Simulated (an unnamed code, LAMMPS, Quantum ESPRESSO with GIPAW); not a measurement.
# Si4Al6Sr7O24: predicting 17O and 29Si parameters site by site

The model is an aluminosilicate glass of 41 atoms, Si4Al6Sr7O24, relaxed by DFT.

| atom | surroundings | further | mean bond (Å) | bridge angle (°) |
| --- | --- | --- | --- | --- |
| Si1 | Q3 | next 3 Al | 1.660 | 142 |
| Si2 | Q3 | next 3 Al | 1.651 | 136 |
| Si3 | Q2 | next 2 Al | 1.644 | 151 |
| Si4 | Q3 | next 3 Al | 1.647 | 138 |
| O18 | bridging Al-O-Si | near 2 Sr | 1.751 | 148 |
| O19 | non-bridging Si-O | near 3 Sr | 1.643 | - |
| O20 | non-bridging Al-O | near 3 Sr | 1.766 | - |
| O21 | bridging Al-O-Si | near 1 Sr | 1.708 | 142 |
| O22 | bridging Al-O-Si | near 1 Sr | 1.690 | 152 |
| O23 | bridging Al-O-Si | near 2 Sr | 1.743 | 149 |
| O24 | bridging Al-O-Al | near 2 Sr | 1.773 | 152 |
| O25 | non-bridging Si-O | near 3 Sr | 1.635 | - |
| O26 | bridging Al-O-Si | near 2 Sr | 1.717 | 154 |
| O27 | bridging Al-O-Al | near 2 Sr | 1.756 | 135 |
| O28 | non-bridging Al-O | near 3 Sr | 1.793 | - |
| O29 | non-bridging Si-O | near 2 Sr | 1.630 | - |
| O30 | bridging Al-O-Si | near 2 Sr | 1.776 | 150 |
| O31 | bridging Al-O-Si | near 1 Sr | 1.691 | 154 |
| O32 | non-bridging Al-O | near 3 Sr | 1.750 | - |
| O33 | bridging Al-O-Si | near 1 Sr | 1.717 | 131 |
| O34 | bridging Al-O-Si | near 2 Sr | 1.746 | 127 |
| O35 | bridging Al-O-Al | near 1 Sr | 1.762 | 130 |
| O36 | bridging Al-O-Al | near 1 Sr | 1.747 | 142 |
| O37 | bridging Al-O-Al | near 2 Sr | 1.802 | 155 |
| O38 | non-bridging Si-O | near 3 Sr | 1.626 | - |
| O39 | bridging Al-O-Si | near 2 Sr | 1.761 | 113 |
| O40 | bridging Al-O-Si | near 2 Sr | 1.745 | 132 |
| O41 | non-bridging Si-O | near 3 Sr | 1.626 | - |

Q: Estimate the NMR parameters of these atoms (PBE; GIPAW shieldings, PAW field gradients).

Shifts follow from reference lines fitted to measured solids with this functional and these files. 29Si: δ = (307.6 − σ) / 1.246, zero at TMS, fitted to 11 measured sites in Al2Si2O5(OH)4, Al2SiO5, BaSiO3, Li2Si2O5, LiAlSi2O6, Mg3Si4O10(OH)2, Na2Si2O5, SiO2 and SrLi2SiO4 and others, with a scatter of 1.4 ppm (standard error over the points kept). Those crystals were relaxed in atoms and cell by the unnamed code on the PAW set used for this model (soft_1). The σ that goes into the line is σ_iso plus the shape term of a spherical sample, 8.2 ppm here. The silicon line rests on four-coordinate oxides alone.

σ_iso holds no macroscopic shape term. C_Q is for 17O.

| atom | σ_iso (ppm) | span (ppm) | δ_iso (ppm) | C_Q (MHz) | η_Q |
| --- | --- | --- | --- | --- | --- |
| Si1 | 400.7 | 84.7 | -81.2 | - | - |
| Si2 | 402.6 | 58.1 | -82.8 | - | - |
| Si3 | 405.4 | 25.0 | -85.1 | - | - |
| Si4 | 399.7 | 34.1 | -80.4 | - | - |
| O18 | 174.2 | - | - | -4.97 | 0.35 |
| O19 | 64.3 | - | - | -2.73 | 0.51 |
| O20 | 14.5 | - | - | 1.53 | 0.81 |
| O21 | 158.9 | - | - | -4.09 | 0.72 |
| O22 | 187.8 | - | - | -4.01 | 0.25 |
| O23 | 171.9 | - | - | -4.30 | 0.14 |
| O24 | 172.0 | - | - | -3.25 | 0.58 |
| O25 | 108.5 | - | - | -3.56 | 0.15 |
| O26 | 191.4 | - | - | -4.80 | 0.08 |
| O27 | 158.7 | - | - | -2.42 | 0.73 |
| O28 | -0.7 | - | - | -2.37 | 0.51 |
| O29 | 75.4 | - | - | -2.60 | 0.54 |
| O30 | 149.2 | - | - | -4.46 | 0.15 |
| O31 | 171.7 | - | - | -4.26 | 0.37 |
| O32 | 28.5 | - | - | -0.62 | 0.47 |
| O33 | 171.3 | - | - | -4.47 | 0.21 |
| O34 | 172.8 | - | - | -4.27 | 0.25 |
| O35 | 182.0 | - | - | -2.26 | 0.78 |
| O36 | 182.7 | - | - | -2.90 | 0.37 |
| O37 | 160.3 | - | - | -4.07 | 0.13 |
| O38 | 67.0 | - | - | -2.82 | 0.29 |
| O39 | 145.4 | - | - | -3.14 | 0.76 |
| O40 | 155.0 | - | - | -3.87 | 0.35 |
| O41 | 120.8 | - | - | -3.12 | 0.46 |

Non-bridging oxygens have smaller couplings than bridging ones (mean P_Q 2.5 against 4.0 MHz), as their bonds to the modifiers are more ionic. The mean 29Si shift doesn't fall clearly at every step from Q2 to Q3 here (+3.6 ppm per bridge), as the usual order would have it; the classes hold few atoms. A cell this small, quenched at 20 K/ps, samples local units but gives no reliable shares of them. Non-bridging oxygen on aluminium is rare in real glasses unless modifiers are in large excess, and a fast quench makes more of it. In tests on four oxide crystals this set-up gave field gradients 4 to 9 % above those of a second PAW code at oxygen, and 6 % below at Al in corundum. Semilocal functionals place the empty d states of Sr too low, which deshields neighbouring O and F too much. The response used a single k-point, (¼, ¼, ¼). In tests on three oxide cells of about 25 atoms that left errors of 1 to 3.5 ppm on Si and Al, under 1 ppm on B, Li and H and 5 to 12 ppm on O (r.m.s., against a shifted 2×2×2 mesh); other nuclei were not tested. Spans missed by up to 10 ppm on Si and Al and by tens of ppm on O, so none are given for anions.

Wall times in the study that this comes from, which may hold more runs than are used here (PBE, Sr7Al6Si4O24, 41 atoms), on shared hosts:

| program | run | k-mesh | cutoff | hardware | wall time |
| --- | --- | --- | --- | --- | --- |
| unnamed code | SCF and fields at the nuclei | 2×2×2 | 420 eV | 4 threads of Arm Neoverse V1 | 32 s |

Each time is that of one step. Some steps read the files of earlier runs, which need not all be listed here.

[Hosts, paths, dates, database ids (printed as entryN), source tags and the programs' standing remarks are cut or masked in the printed files.]

[Where a shifted k mesh is named, it is that of the shielding runs; field gradients and relaxations by the unnamed code can have run on the unshifted mesh.]

[This study's Quantum ESPRESSO runs used a patched development version (8.0dev).]
